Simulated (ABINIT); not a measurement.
# GaI3 (Pm-3m): zone-centre phonons, part 2 of 3

Aim: the zone-centre modes of GaI3 (Pm-3m).

ABINIT 10.8.3; DFT LDA, scalar-relativistic, plane waves, HGH norm-conserving pseudopotentials.

So far. Step 4 (Relaxation): The volume changes by +0.3 % in this run and stands +2.3 % from the first cell. The relaxed cell has a = 5.513 Å (conventional setting).

The structure was built from a prototype and need not be the compound's stable phase.

**6. Linear response at Γ**

At q = 0 one unit cell holds all displacements. The response is solved for single atoms along the cell's directions, and symmetry skips those that follow from others. The crystal is treated as a metal, which screens a static field, so no field response is asked.

File dfpt_gamma.abi:

```

# common to the responses
getwfk_filepath "gso_WFK"
kptopt 2
nqpt 1
qpt 0.0 0.0 0.0
asr 0
chneut 0

# displacements
rfphon 1
rfatpol 1 4
rfdir 1 1 1
tolvrs 1.0d-10
prtwf 0

# basis, mesh and filling
ecut 20.0
ixc 7
ngkpt 6 6 6
nshiftk 1
shiftk 0.0 0.0 0.0
istwfk *1
occopt 7
tsmear 0.01
nband 19
nstep 100
diemac 1000000.0
prtebands 0
prtgsr 0

# cell and atoms
acell 3*1.0 Angstrom
rprim 
    5.512842623 0.0 0.0
    0.0 5.512842623 0.0
    0.0 0.0 5.512842623
ntypat 2
znucl 31 53
natom 4
typat 1 2 2 2
xred 
    0.0 0.0 0.0
    0.5 0.0 0.0
    0.0 0.5 0.0
    0.0 0.0 0.5
pp_dirpath "./pseudo"
pseudos "Ga.hgh, I.hgh"
```

On the command line:

```
> OMP_NUM_THREADS=1 mpirun -n 4 abinit dfpt_gamma.abi > dfpt_gamma.log
```

Numbers of over 12 decimals in the logs are rounded to 6 here.

dfpt_gamma.abo, the main output file:

```text
[banners, grids, parts of the stress and lines that vanish by symmetry left out]
- input  file    -> dfpt_gamma.abi
- output file    -> dfpt_gamma.abo
- root for input  files -> dfpt_gammai
- root for output files -> dfpt_gammao

 Symmetries : space group Pm -3 m (#221); Bravais cP (primitive cubic)
================================================================================
 Values of the parameters that define the memory need of the present run (RF).
     intxc =       0      iscf =       7    lmnmax =       6     lnmax =       6
     mgfft =      45  mpssoang =       3    mqgrid =    3001     natom =       4
  nloc_mem =       1    nspden =       1   nspinor =       1    nsppol =       1
      nsym =      48    n1xccc =       0    ntypat =       2    occopt =       7
   xclevel =       1
-    mband =          19        mffmem =           1         mkmem =          28
-   mkqmem =          28        mk1mem =          28           mpw =        4853
      nfft =       91125          nkpt =         112
- my_mband =          19
================================================================================
================================================================================

--------------------------------------------------------------------------------
------------- Echo of variables that govern the present computation ------------
--------------------------------------------------------------------------------
-
- outvars: echo of selected default values
-   iomode0 =  0 , fftalg0 =312 , wfoptalg0 =  0
-
- outvars: echo of global parameters not present in the input file
-  max_nthreads =    1
-
 -outvars: echo values of preprocessed input variables
 [... echo left out ...]
================================================================================

 chkinp: Checking input parameters for consistency.

[...]
== DATASET  1 ==================================================================
-   mpi_nproc: 4, omp_nthreads: 1 (-1 if OMP is not activated)

--- !DatasetInfo
iteration_state: {dtset: 1, }
dimensions: {natom: 4, nkpt: 112, mband: 19, nsppol: 1, nspinor: 1, nspden: 1, mpw: 4853, }
cutoff_energies: {ecut:  20.0, pawecutdg:  -1.0, }
electrons: {nelect:   2.40000000E+01, charge:   0.00000000E+00, occopt:   7.00000000E+00, tsmear:   1.00000000E-02, }
meta: {optdriver: 1, rfphon: 1, }
...

 mkfilename: getwfk from: gso_WFK

 Exchange-correlation functional for the present dataset will be:
  LDA: Perdew-Wang 92 LSD fit to Ceperley-Alder data - ixc=7
 Citation for XC functional:
  J.P.Perdew and Y.Wang, PRB 45, 13244 (1992)

 Real(R)+Recip(G) space primitive vectors, cartesian coordinates (Bohr,Bohr^-1):
 R(1)= 10.4177627  0.0000000  0.0000000  G(1)=  0.0959899  0.0000000  0.0000000
 R(2)=  0.0000000 10.4177627  0.0000000  G(2)=  0.0000000  0.0959899  0.0000000
 R(3)=  0.0000000  0.0000000 10.4177627  G(3)=  0.0000000  0.0000000  0.0959899
 Unit cell volume ucvol=  1.1306375E+03 bohr^3
 Angles (23,13,12)=  9.00000000E+01  9.00000000E+01  9.00000000E+01 degrees
 setup1 : take into account q-point for computing boxcut.

 getcut: wavevector=  0.0000  0.0000  0.0000  ngfft=  45  45  45
         ecut(hartree)=     20.000   => boxcut(ratio)=   2.09796

--- Pseudopotential description ------------------------------------------------
- pspini: atom type   1  psp file is ./pseudo/Ga.hgh

- pspini: atom type   2  psp file is ./pseudo/I.hgh

   4.05476317E+03                                ecore*ucvol(ha*bohr**3)
--------------------------------------------------------------------------------

 ==>  initialize data related to q vector <==

 The list of irreducible perturbations for this q vector is:
    1)    idir= 1    ipert=   1
    2)    idir= 1    ipert=   2
    3)    idir= 2    ipert=   2

[...]
The perturbation idir=   2  ipert=   1 is
 symmetric of a previously calculated perturbation.
 So, its SCF calculation is not needed.

 The perturbation idir=   3  ipert=   1 is
 symmetric of a previously calculated perturbation.
 So, its SCF calculation is not needed.

 The perturbation idir=   3  ipert=   2 is
 symmetric of a previously calculated perturbation.
 So, its SCF calculation is not needed.

 The perturbation idir=   1  ipert=   3 is
 symmetric of a previously calculated perturbation.
 So, its SCF calculation is not needed.

[...]
The perturbation idir=   2  ipert=   4 is
 symmetric of a previously calculated perturbation.
 So, its SCF calculation is not needed.

 The perturbation idir=   3  ipert=   4 is
 symmetric of a previously calculated perturbation.
 So, its SCF calculation is not needed.

--------------------------------------------------------------------------------
 Perturbation wavevector (in red.coord.)   0.000000  0.000000  0.000000
 Perturbation : displacement of atom   1   along direction   1
 Found     8 symmetries that leave the perturbation invariant.

[...]
dfpt_looppert : total number of electrons, from k and k+q
  fully or partially occupied states are    2.400000E+01 and    2.400000E+01.
 Initialisation of the first-order wave-functions :
  ireadwf=   0

--- !BeginCycle
iteration_state: {dtset: 1, }
solver: {iscf: 7, nstep: 100, nline: 4, wfoptalg: 0, }
tolerances: {tolvrs: 1.00E-10, }
...

     iter   2DEtotal(Ha)        deltaE(Ha) residm    vres2
-ETOT  1   59.963188947691     -2.672E+01 4.618E+00 1.791E+05
 ETOT  2 -0.100387     -6.006E+01 1.614E-01 1.607E+03
 ETOT  3 -0.540349     -4.400E-01 3.868E-02 6.675E+02
 ETOT  4 -0.667743     -1.274E-01 7.270E-03 4.754E+01
 ETOT  5 -0.674312     -6.569E-03 2.523E-03 1.526E+00
[...]
At SCF step   12       vres2   =  1.21E-11 < tolvrs=  1.00E-10 =>converged.
[...]
Mean square residual over all n,k,spin=   19.918E-12; max=  55.432E-10

 Thirteen components of 2nd-order total energy (hartree) are
 1,2,3: 0th-order hamiltonian combined with 1st-order wavefunctions
     kin0=   8.18364825E+01 eigvalue=   9.00368624E+00  local=  -4.26542093E+01
 4,5,6: 1st-order hamiltonian combined with 1st and 0th-order wfs
 loc psp =  -4.43287971E+01  Hartree=   2.14037554E+01     xc=  -8.07558565E+00
 note that "loc psp" includes a xc core correction that could be resolved
 7,8,9: eventually, occupation + non-local contributions
    edocc=   8.59481221E+00     enl0=   1.72461619E+01   enl1=  -1.30381410E+02
 1-9 gives the relaxation energy (to be shifted if some occ is /=2.0)
   erelax=  -8.73551036E+01
 10,11,12 Non-relaxation  contributions : frozen-wavefunctions and Ewald
 fr.local=  -7.28476608E+00 fr.nonlo=   6.86342799E+01  Ewald=   2.53311378E+01
 13,14 Frozen wf xc core corrections (1) and (2)
 frxc 1  =   0.00000000E+00  frxc 2 =   0.00000000E+00
 Resulting in :
 2DEtotal=   -0.6744520071E+00 Ha. Also 2DEtotal=   -0.183527740704E+02 eV
    (2DErelax=   -8.7355103595E+01 Ha. 2DEnonrelax=    8.6680651588E+01 Ha)
    (  non-var. 2DEtotal :   -6.7445188093E-01 Ha)

[...]
Perturbation wavevector (in red.coord.)   0.000000  0.000000  0.000000
 Perturbation : displacement of atom   2   along direction   1
 Found     8 symmetries that leave the perturbation invariant.

[...]
dfpt_looppert : total number of electrons, from k and k+q
  fully or partially occupied states are    2.400000E+01 and    2.400000E+01.
 Initialisation of the first-order wave-functions :
  ireadwf=   0

--- !BeginCycle
iteration_state: {dtset: 1, }
solver: {iscf: 7, nstep: 100, nline: 4, wfoptalg: 0, }
tolerances: {tolvrs: 1.00E-10, }
...

     iter   2DEtotal(Ha)        deltaE(Ha) residm    vres2
-ETOT  1   485.52426873134     -1.431E+02 3.715E+00 1.369E+06
[...]
At SCF step   12       vres2   =  6.20E-11 < tolvrs=  1.00E-10 =>converged.
[...]
Mean square residual over all n,k,spin=   22.500E-11; max=  63.330E-09

 Thirteen components of 2nd-order total energy (hartree) are
 1,2,3: 0th-order hamiltonian combined with 1st-order wavefunctions
     kin0=   4.55498728E+02 eigvalue=   5.25664150E+01  local=  -7.60115004E+01
 4,5,6: 1st-order hamiltonian combined with 1st and 0th-order wfs
 loc psp =  -9.66055487E+02  Hartree=   1.71639193E+02     xc=  -5.57851895E+01
 note that "loc psp" includes a xc core correction that could be resolved
 7,8,9: eventually, occupation + non-local contributions
    edocc=   3.92575366E+01     enl0=   3.82536103E+01   enl1=  -2.84782100E+02
 1-9 gives the relaxation energy (to be shifted if some occ is /=2.0)
   erelax=  -6.25418794E+02
 10,11,12 Non-relaxation  contributions : frozen-wavefunctions and Ewald
 fr.local=   3.38624134E+02 fr.nonlo=   1.40744081E+02  Ewald=   1.49255437E+02
 13,14 Frozen wf xc core corrections (1) and (2)
 frxc 1  =   0.00000000E+00  frxc 2 =   0.00000000E+00
 Resulting in :
 2DEtotal=    0.3204857482E+01 Ha. Also 2DEtotal=    0.872086147926E+02 eV
    (2DErelax=   -6.2541879365E+02 Ha. 2DEnonrelax=    6.2862365113E+02 Ha)
    (  non-var. 2DEtotal :    3.2048576787E+00 Ha)

[...]
Perturbation wavevector (in red.coord.)   0.000000  0.000000  0.000000
 Perturbation : displacement of atom   2   along direction   2
 Found     4 symmetries that leave the perturbation invariant.

--------------------------------------------------------------------------------

--------------------------------------------------------------------------------

 dfpt_looppert : total number of electrons, from k and k+q
  fully or partially occupied states are    2.400000E+01 and    2.400000E+01.
 Initialisation of the first-order wave-functions :
  ireadwf=   0

--- !BeginCycle
iteration_state: {dtset: 1, }
solver: {iscf: 7, nstep: 100, nline: 4, wfoptalg: 0, }
tolerances: {tolvrs: 1.00E-10, }
...

     iter   2DEtotal(Ha)        deltaE(Ha) residm    vres2
-ETOT  1   283.89352684241     -3.519E+02 6.393E+00 8.580E+05
[...]
ETOT 11 -9.46267993266474E-02 -7.147E-10 9.998E-08 3.278E-09
 ETOT 12 -9.46267993095944E-02  1.705E-11 1.685E-08 1.843E-11

 At SCF step   12       vres2   =  1.84E-11 < tolvrs=  1.00E-10 =>converged.
[...]
Mean square residual over all n,k,spin=   71.193E-12; max=  16.855E-09

 Thirteen components of 2nd-order total energy (hartree) are
 1,2,3: 0th-order hamiltonian combined with 1st-order wavefunctions
     kin0=   4.98418029E+02 eigvalue=   5.66049865E+01  local=  -8.61932599E+01
 4,5,6: 1st-order hamiltonian combined with 1st and 0th-order wfs
 loc psp =  -9.72486282E+02  Hartree=   1.58883781E+02     xc=  -5.81476236E+01
 note that "loc psp" includes a xc core correction that could be resolved
 7,8,9: eventually, occupation + non-local contributions
    edocc=   2.49628253E+01     enl0=   4.13634727E+01   enl1=  -2.99298140E+02
 1-9 gives the relaxation energy (to be shifted if some occ is /=2.0)
   erelax=  -6.35892211E+02
 10,11,12 Non-relaxation  contributions : frozen-wavefunctions and Ewald
 fr.local=   4.88515872E+02 fr.nonlo=   1.50137873E+02  Ewald=  -2.85616142E+00
 13,14 Frozen wf xc core corrections (1) and (2)
 frxc 1  =   0.00000000E+00  frxc 2 =   0.00000000E+00
 Resulting in :
 2DEtotal=   -0.9462679931E-01 Ha. Also 2DEtotal=   -0.257492638523E+01 eV
    (2DErelax=   -6.3589221105E+02 Ha. 2DEnonrelax=    6.3579758425E+02 Ha)
    (  non-var. 2DEtotal :   -9.4626798439E-02 Ha)

[...]
---- first-order wavefunction calculations are completed ----

 ==> Compute Derivative Database <==

 [... matrices left out ...]
  Phonon wavevector (reduced coordinates) :  0.00000  0.00000  0.00000
 Phonon energies in Hartree :
  -3.261862E-04 -3.261862E-04 -3.261862E-04 -8.078147E-05 -8.078147E-05
  -8.078147E-05 -7.218047E-06 -7.218047E-06 -7.218046E-06  4.291766E-04
   4.291766E-04  4.291766E-04
 Phonon frequencies in cm-1    :
- -7.158959E+01 -7.158959E+01 -7.158959E+01 -1.772948E+01 -1.772948E+01
- -1.772948E+01 -1.584178E+00 -1.584178E+00 -1.584178E+00  9.419337E+01
-  9.419337E+01  9.419337E+01

== END DATASET(S) ==============================================================
================================================================================

 -outvars: echo values of variables after computation
            acell      1.8897261259E+00  1.8897261259E+00  1.8897261259E+00 Bohr
           etotal     -9.4626799310E-02
            fcart      0.0000000000E+00  0.0000000000E+00  0.0000000000E+00
           strten      0.0000000000E+00  0.0000000000E+00  0.0000000000E+00
================================================================================
```

It took 4 min on 4 MPI ranks of Arm Neoverse N1, shared host.

Read from the output:

```
largest acoustic frequency at the zone centre before the sum rule : -1.58 cm⁻¹
highest optical zone-centre mode (no LO-TO term)                  : 94.19 cm⁻¹
lowest optical zone-centre mode                                   : -71.59 cm⁻¹
```

The acoustic modes at Γ come out as far as 1.6 cm⁻¹ from zero, where they should vanish, a small numerical error. The lowest optical mode is imaginary, 72i cm⁻¹, an instability at this level and on this k mesh.

(Continued in part 3 of 3.)

[Host names and launcher messages were left out of these logs when they were recorded.]

[Logs are printed without paths, hosts, clocks, repeated set-up lines and the standing remarks that a program may print on its own settings, such as how far it seeks lower states.]

[Hosts, paths, dates, database ids (printed as entryN), source tags and the programs' standing remarks are cut or masked in the printed files.]
